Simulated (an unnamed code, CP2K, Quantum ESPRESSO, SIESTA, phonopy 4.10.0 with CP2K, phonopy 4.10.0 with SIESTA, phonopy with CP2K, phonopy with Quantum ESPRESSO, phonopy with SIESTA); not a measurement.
# NaZr (Pm-3m): frozen phonons in the unit cell, part 2 of 2

Aim: the zone-centre modes of NaZr (Pm-3m) from the forces on displaced atoms, in more than one program.

Quantum ESPRESSO 7.5; DFT PBE, plane waves, GBRV ultrasoft pseudopotentials (first level; the others are named where they enter).

So far, highest optical zone-centre mode (no LO-TO term) (cm⁻¹): step 5 (from forces to phonons, Quantum ESPRESSO PBE (own cell)) 223.

The structure was built from a prototype and need not be the compound's stable phase.

### 7. From forces to phonons, SIESTA PBE TZP

Level of this step: DFT PBE, numerical atomic orbitals (TZP), PseudoDojo norm-conserving pseudopotentials converted to PSML (phonopy 4.10.0 with SIESTA).

Contents of phonons.py:

```python
import numpy as np
import phonopy

ph = phonopy.load('phonopy_disp.yaml', produce_fc=False, is_nac=False)
f = np.load('forces.npy')
ph.forces = f - f.mean(axis=1, keepdims=True)
ph.produce_force_constants()
ph.symmetrize_force_constants()
ph.run_qpoints([[0, 0, 0]])
print('THz', np.round(ph.qpoints.frequencies[0], 3))
ph.set_irreps([0, 0, 0], degeneracy_tolerance=0.05)
ph.show_irreps()
```

On the command line:

```
$ python phonons.py
```

The log of the run:

```text
THz [0.    0.    0.    6.951 6.951 6.951]

-------------------------------
  Irreducible representations
-------------------------------
q-point: [0. 0. 0.]
Point group: m-3m
Point group at q-point: m-3m

Original rotation matrices:

     1         2         3         4         5         6
 --------  --------  --------  --------  --------  --------
  1  0  0  -1  0  0   0 -1  0   0  1  0  -1  0  0   1  0  0
  0  1  0   0 -1  0   1  0  0  -1  0  0   0 -1  0   0  1  0
  0  0  1   0  0 -1   0  0  1   0  0 -1   0  0  1   0  0 -1

     7         8         9        10        11        12
 --------  --------  --------  --------  --------  --------
  0  1  0   0 -1  0   1  0  0  -1  0  0   0 -1  0   0  1  0
 -1  0  0   1  0  0   0 -1  0   0  1  0  -1  0  0   1  0  0
  0  0  1   0  0 -1   0  0 -1   0  0  1   0  0 -1   0  0  1

    13        14        15        16        17        18
 --------  --------  --------  --------  --------  --------
 -1  0  0   1  0  0   0  1  0   0 -1  0   0  0  1   0  0 -1
  0  1  0   0 -1  0   1  0  0  -1  0  0   1  0  0  -1  0  0
  0  0 -1   0  0  1   0  0 -1   0  0  1   0  1  0   0 -1  0

    19        20        21        22        23        24
 --------  --------  --------  --------  --------  --------
  0  0  1   0  0 -1   0  0  1   0  0 -1   0  0  1   0  0 -1
  0 -1  0   0  1  0  -1  0  0   1  0  0   0  1  0   0 -1  0
  1  0  0  -1  0  0   0 -1  0   0  1  0  -1  0  0   1  0  0

    25        26        27        28        29        30
 --------  --------  --------  --------  --------  --------
  0  0 -1   0  0  1   0  0 -1   0  0  1   0  0 -1   0  0  1
  1  0  0  -1  0  0   0 -1  0   0  1  0  -1  0  0   1  0  0
  0 -1  0   0  1  0  -1  0  0   1  0  0   0  1  0   0 -1  0

    31        32        33        34        35        36
 --------  --------  --------  --------  --------  --------
  0  0 -1   0  0  1   0  1  0   0 -1  0   1  0  0  -1  0  0
[...]
37        38        39        40        41        42
 --------  --------  --------  --------  --------  --------
[...]
43        44        45        46        47        48
 --------  --------  --------  --------  --------  --------
[...]
Transformation matrix:

 1.000  0.000  0.000
 0.000  1.000  0.000
 0.000  0.000  1.000

Rotation matrices after transformation matrix:

     E         i        C4        S4       C4^2       sgh
 --------  --------  --------  --------  --------  --------
[...]
C4        S4       C4^2       sgh       C2        sgd
 --------  --------  --------  --------  --------  --------
[...]
C4^2       sgh       C2        sgd       C3        S6
 --------  --------  --------  --------  --------  --------
[...]
C2        sgd       C3        S6        C4        S4
 --------  --------  --------  --------  --------  --------
[...]
C3        S6        C2        sgd       C3        S6
 --------  --------  --------  --------  --------  --------
[...]
C4        S4        C3        S6        C4        S4
 --------  --------  --------  --------  --------  --------
[...]
0  1  0   0 -1  0   0  0  1   0  0 -1   0  0  1   0  0 -1
  1  0  0  -1  0  0   1  0  0  -1  0  0   0 -1  0   0  1  0

    C3        S6        C2        sgd       C3        S6
 --------  --------  --------  --------  --------  --------
  0 -1  0   0  1  0  -1  0  0   1  0  0   0 -1  0   0  1  0
  0  0  1   0  0 -1   0  0  1   0  0 -1   0  0 -1   0  0  1
 -1  0  0   1  0  0   0  1  0   0 -1  0   1  0  0  -1  0  0

    C2        sgd       C3        S6        C4        S4
 --------  --------  --------  --------  --------  --------
 -1  0  0   1  0  0   0  1  0   0 -1  0   1  0  0  -1  0  0
  0  0 -1   0  0  1   0  0 -1   0  0  1   0  0 -1   0  0  1
  0 -1  0   0  1  0  -1  0  0   1  0  0   0  1  0   0 -1  0

Character table:

  1 (   0.000): T1u
    ( 3,   0.0) ( 3, 180.0) ( 1,   0.0) ( 1, 180.0) ( 1, 180.0) ( 1,   0.0)
    ( 1,   0.0) ( 1, 180.0) ( 1, 180.0) ( 1,   0.0) ( 1, 180.0) ( 1,   0.0)
    ( 1, 180.0) ( 1,   0.0) ( 1, 180.0) ( 1,   0.0) ( 0,   0.0) ( 0,   0.0)
    ( 1, 180.0) ( 1,   0.0) ( 0,   0.0) ( 0,   0.0) ( 1,   0.0) ( 1, 180.0)
    ( 0,   0.0) ( 0,   0.0) ( 1, 180.0) ( 1,   0.0) ( 0,   0.0) ( 0,   0.0)
    ( 1,   0.0) ( 1, 180.0) ( 0,   0.0) ( 0,   0.0) ( 1,   0.0) ( 1, 180.0)
    ( 0,   0.0) ( 0,   0.0) ( 1, 180.0) ( 1,   0.0) ( 0,   0.0) ( 0,   0.0)
    ( 1, 180.0) ( 1,   0.0) ( 0,   0.0) ( 0,   0.0) ( 1,   0.0) ( 1, 180.0)

  4 (   6.951): T1u
    ( 3,   0.0) ( 3, 180.0) ( 1,   0.0) ( 1, 180.0) ( 1, 180.0) ( 1,   0.0)
    ( 1,   0.0) ( 1, 180.0) ( 1, 180.0) ( 1,   0.0) ( 1, 180.0) ( 1,   0.0)
    ( 1, 180.0) ( 1,   0.0) ( 1, 180.0) ( 1,   0.0) ( 0,   0.0) ( 0,   0.0)
    ( 1, 180.0) ( 1,   0.0) ( 0,   0.0) ( 0,   0.0) ( 1,   0.0) ( 1, 180.0)
    ( 0,   0.0) ( 0,   0.0) ( 1, 180.0) ( 1,   0.0) ( 0,   0.0) ( 0,   0.0)
    ( 1,   0.0) ( 1, 180.0) ( 0,   0.0) ( 0,   0.0) ( 1,   0.0) ( 1, 180.0)
    ( 0,   0.0) ( 0,   0.0) ( 1, 180.0) ( 1,   0.0) ( 0,   0.0) ( 0,   0.0)
    ( 1, 180.0) ( 1,   0.0) ( 0,   0.0) ( 0,   0.0) ( 1,   0.0) ( 1, 180.0)
```

Worked out from the results:

```yaml
highest_optical_zone_centre_mode_no_lo_to_term: 231.9 cm⁻¹
lowest_optical_zone_centre_mode: 231.9 cm⁻¹
```

No LO-TO term; unit eigenvectors of the mass-weighted matrix. The modes at Γ (shares of kinetic energy by element, %):

```
mode  frequency (cm⁻¹)  symmetry  Na %  Zr %
   1               0.0       T1u    20    80
   2               0.0       T1u    20    80
   3               0.0       T1u    20    80
   4             231.9       T1u    80    20
   5             231.9       T1u    80    20
   6             231.9       T1u    80    20
```

The highest optical mode goes from 223 cm⁻¹ in the first level to 232 cm⁻¹ in the same cell.

### 8. The two compared: Quantum ESPRESSO PBE GBRV ultrasoft 45 (own cell) and SIESTA PBE TZP

Both runs label their modes, so like is set beside like.

Worked out from the results:

```yaml
root_mean_square_difference: 9.01 cm⁻¹
largest_difference: 9.01 cm⁻¹
```

Optical modes, paired by symmetry label. Frequencies side by side, by row:

```
q (reciprocal lattice)  mode  Quantum ESPRESSO PBE GBRV ultrasoft 45 (own cell) (cm⁻¹)  SIESTA PBE TZP (cm⁻¹)
                 0 0 0     4                                                     222.8                  231.9
                 0 0 0     5                                                     222.8                  231.9
                 0 0 0     6                                                     222.8                  231.9
```

The largest difference on the solved modes is 9.0 cm⁻¹, 4.0 % of the first level's highest frequency, on a mode that goes from 223 to 232 cm⁻¹.

### 9. Forces on displaced atoms, CP2K GFN1-xTB

Extended tight binding keeps a minimal basis and fitted matrix elements, to save cost against DFT; its parameters were fitted to molecules.

This step: GFN1-xTB tight binding, periodic (CP2K 2026.2).

Contents of forces.py:

```python
import os
import numpy as np
from ase.io import read, write
from ase.calculators.cp2k import CP2K
from glob import glob

INP = '''&FORCE_EVAL
 &DFT
  &QS
   METHOD xTB
   EPS_DEFAULT 1E-12
   &XTB
    GFN_TYPE 1
    DO_EWALD T
    CHECK_ATOMIC_CHARGES F
   &END
  &END
  &POISSON
   &EWALD
    EWALD_TYPE SPME
    ALPHA 1.0
    GMAX 75
   &END
  &END
  &KPOINTS
   SCHEME MONKHORST-PACK 12 12 12
   GAMMA_CENTERED T
  &END
  &SCF
   EPS_SCF 1E-6
   SCF_GUESS ATOMIC
   ADDED_MOS 8
   &DIAGONALIZATION
   &END
   &MIXING
    METHOD BROYDEN_MIXING
    ALPHA 0.2
    NBUFFER 10
   &END
   &SMEAR
    METHOD FERMI_DIRAC
    ELECTRONIC_TEMPERATURE 1160
   &END
  &END
 &END
&END'''

def calculator(label):
    return CP2K(command='mpirun -n 4 cp2k.psmp -s', label=label, xc=None, basis_set=None, basis_set_file=None, potential_file=None,
                pseudo_potential=None, cutoff=None, max_scf=200, poisson_solver=None, stress_tensor=False, print_level='MEDIUM', inp=INP)

forces = []
for name in sorted(glob('POSCAR-*')):
    atoms = read(name, format='vasp')
    atoms.calc = calculator(name.replace('POSCAR', 'disp'))
    forces.append(atoms.get_forces())
    print(name, 'energy', round(atoms.get_potential_energy(), 6), 'eV  largest force', round(float(abs(forces[-1]).max()), 5), 'eV/A', flush=True)
    atoms.calc.close()
np.save('forces.npy', np.array(forces))
```

Contents of POSCAR:

```
Na Zr
 1.0000000000000000
     3.6582903000000018    0.0000000000000000    0.0000000000000000
     0.0000000000000000    3.6582903000000018    0.0000000000000000
     0.0000000000000000    0.0000000000000000    3.6582903000000018
 Na  Zr 
   1   1
Direct
  0.0000000000000000  0.0000000000000000  0.0000000000000000
  0.5000000000000000  0.5000000000000000  0.5000000000000000
```

Contents of displace.py:

```python
import phonopy
from phonopy.interface.calculator import read_crystal_structure, write_supercells_with_displacements

cell, info = read_crystal_structure('POSCAR', interface_mode='vasp')
ph = phonopy.Phonopy(cell, supercell_matrix=[1, 1, 1], primitive_matrix='P')
ph.generate_displacements(distance=0.03)
write_supercells_with_displacements('vasp', ph.supercell, ph.supercells_with_displacements)
ph.save('phonopy_disp.yaml')
print(len(ph.supercells_with_displacements), 'displaced supercells of', len(ph.supercell), 'atoms')
```

On the command line:

```
$ python displace.py
$ python forces.py
```

The log of the run:

```text
POSCAR-001 energy -51.667937 eV  largest force 0.27611 eV/A
POSCAR-002 energy -51.667937 eV  largest force 0.27611 eV/A
```

Numbers from this step:

- net force left over, by displaced cell: 0, 0 eV/Å

The largest force component is 0.28 eV/Å.

### 10. Force constants by phonopy, CP2K GFN1-xTB

phonons.py is that of step 7.

On the command line:

```
$ python phonons.py
```

The log of the run:

```text
THz [ 0.     0.     0.    11.068 11.068 11.068]

-------------------------------
  Irreducible representations
-------------------------------
q-point: [0. 0. 0.]
Point group: m-3m
Point group at q-point: m-3m

Original rotation matrices:

     1         2         3         4         5         6
 --------  --------  --------  --------  --------  --------
  1  0  0  -1  0  0   0 -1  0   0  1  0  -1  0  0   1  0  0
  0  1  0   0 -1  0   1  0  0  -1  0  0   0 -1  0   0  1  0
  0  0  1   0  0 -1   0  0  1   0  0 -1   0  0  1   0  0 -1

     7         8         9        10        11        12
 --------  --------  --------  --------  --------  --------
[...]
13        14        15        16        17        18
 --------  --------  --------  --------  --------  --------
[...]
37        38        39        40        41        42
[...]
43        44        45        46        47        48
[...]
Transformation matrix:

 1.000  0.000  0.000
 0.000  1.000  0.000
 0.000  0.000  1.000

[...]
C4        S4       C4^2       sgh       C2        sgd
[...]
C4^2       sgh       C2        sgd       C3        S6
[...]
C2        sgd       C3        S6        C4        S4
[...]
C3        S6        C2        sgd       C3        S6
[...]
C4        S4        C3        S6        C4        S4
[...]
C3        S6        C2        sgd       C3        S6
 --------  --------  --------  --------  --------  --------
[...]
C2        sgd       C3        S6        C4        S4
 --------  --------  --------  --------  --------  --------
[...]
0  0 -1   0  0  1   0  0 -1   0  0  1   0  0 -1   0  0  1
  0 -1  0   0  1  0  -1  0  0   1  0  0   0  1  0   0 -1  0

Character table:

  1 (   0.000): T1u
    ( 3,   0.0) ( 3, 180.0) ( 1,   0.0) ( 1, 180.0) ( 1, 180.0) ( 1,   0.0)
    ( 1,   0.0) ( 1, 180.0) ( 1, 180.0) ( 1,   0.0) ( 1, 180.0) ( 1,   0.0)
    ( 1, 180.0) ( 1,   0.0) ( 1, 180.0) ( 1,   0.0) ( 0,   0.0) ( 0,   0.0)
[...]
4 (  11.068): T1u
[...]
( 0,   0.0) ( 0,   0.0) ( 1, 180.0) ( 1,   0.0) ( 0,   0.0) ( 0,   0.0)
    ( 1, 180.0) ( 1,   0.0) ( 0,   0.0) ( 0,   0.0) ( 1,   0.0) ( 1, 180.0)
```

Worked out from the results:

- highest optical zone-centre mode (no LO-TO term): 369.2 cm⁻¹
- lowest optical zone-centre mode: 369.2 cm⁻¹

No LO-TO term; unit eigenvectors of the mass-weighted matrix. The modes at Γ (shares of kinetic energy by element, %):

```
mode  frequency (cm⁻¹)  symmetry  Na %  Zr %
   1               0.0       T1u    20    80
   2               0.0       T1u    20    80
   3               0.0       T1u    20    80
   4             369.2       T1u    80    20
   5             369.2       T1u    80    20
   6             369.2       T1u    80    20
```

The highest optical mode goes from 223 cm⁻¹ in the first level to 369 cm⁻¹ in the same cell, which was relaxed with PBE and not with GFN1-xTB.

### 11. Side by side: Quantum ESPRESSO PBE GBRV ultrasoft 45 (own cell) and CP2K GFN1-xTB

Worked out from the results:

- root-mean-square difference: 146.3 cm⁻¹
- largest difference: 146.3 cm⁻¹

Optical modes, paired by symmetry label. Frequencies side by side, by row:

```
q (reciprocal lattice)  mode  Quantum ESPRESSO PBE GBRV ultrasoft 45 (own cell) (cm⁻¹)  CP2K GFN1-xTB (cm⁻¹)
                 0 0 0     4                                                     222.8                 369.2
                 0 0 0     5                                                     222.8                 369.2
                 0 0 0     6                                                     222.8                 369.2
```

The largest difference on the solved modes is 146.3 cm⁻¹, 66 % of the first level's highest frequency, on a mode that goes from 223 to 369 cm⁻¹.

### 12. All levels side by side

Results are set side by side.

Optical modes at the zone centre, no LO-TO term. Levels:

```
                                            level  volume (Å³/atom)  highest (cm⁻¹)  median (cm⁻¹)  lowest optical (cm⁻¹)  imaginary modes
Quantum ESPRESSO PBE GBRV ultrasoft 45 (own cell)             24.48           222.8          222.8                  222.8                0
                                   SIESTA PBE TZP             24.48           231.9          231.9                  231.9                0
                                    CP2K GFN1-xTB             24.48           369.2          369.2                  369.2                0
```

The highest mode spans 222.8 to 369.2 cm⁻¹ over the rows.

### 13. What came out

| Item | Value |
| --- | --- |
| space group after relaxation | Pm-3m |
| highest and lowest optical mode, Quantum ESPRESSO PBE GBRV ultrasoft 45 (own cell) | 223 and 223 cm⁻¹ |
| highest and lowest optical mode, SIESTA PBE TZP | 232 and 232 cm⁻¹ |
| highest and lowest optical mode, CP2K GFN1-xTB | 369 and 369 cm⁻¹ |
| highest optical zone-centre mode (no LO-TO term) (first level) | 222.8 cm⁻¹ |

What this shows: With Quantum ESPRESSO PBE the optical modes of NaZr at the zone centre lie at 223 cm⁻¹, so it is stable at Γ. In the first level's cell, SIESTA PBE TZP misses Quantum ESPRESSO PBE GBRV ultrasoft 45 by 4.0 %, and CP2K GFN1-xTB, the farthest, misses it by 66 % of its highest frequency (root mean square). SIESTA PBE TZP and CP2K GFN1-xTB stand 62 % apart by the same measure. No row of the table has an imaginary mode at the zone centre; other wavevectors were not solved. Fitted and semiempirical models are trusted only near the systems that they were fitted to. These are harmonic frequencies at zero temperature: anharmonic shifts and linewidths and thermal expansion are left out. In a metal the frequencies hang on the k mesh and the smearing, most of all near Kohn anomalies. The runs are without spin polarisation, although the cell has an odd electron count or an open d or f shell, so a magnetic state was not tested. The structure is a hypothetical one, built on a prototype. The electrons are smeared by 0.0999611 and 0.1 eV in the forces, which acts like an electron temperature; in a metal or semimetal, modes can move by several per cent with it and with the k mesh.

[Host names and launcher messages were left out of these logs when they were recorded.]

[Logs are printed without paths, hosts, clocks, repeated set-up lines and the standing remarks that a program may print on its own settings, such as how far it seeks lower states.]

[Hosts, paths, dates, database ids (printed as entryN), source tags and the programs' standing remarks are cut or masked in the printed files.]
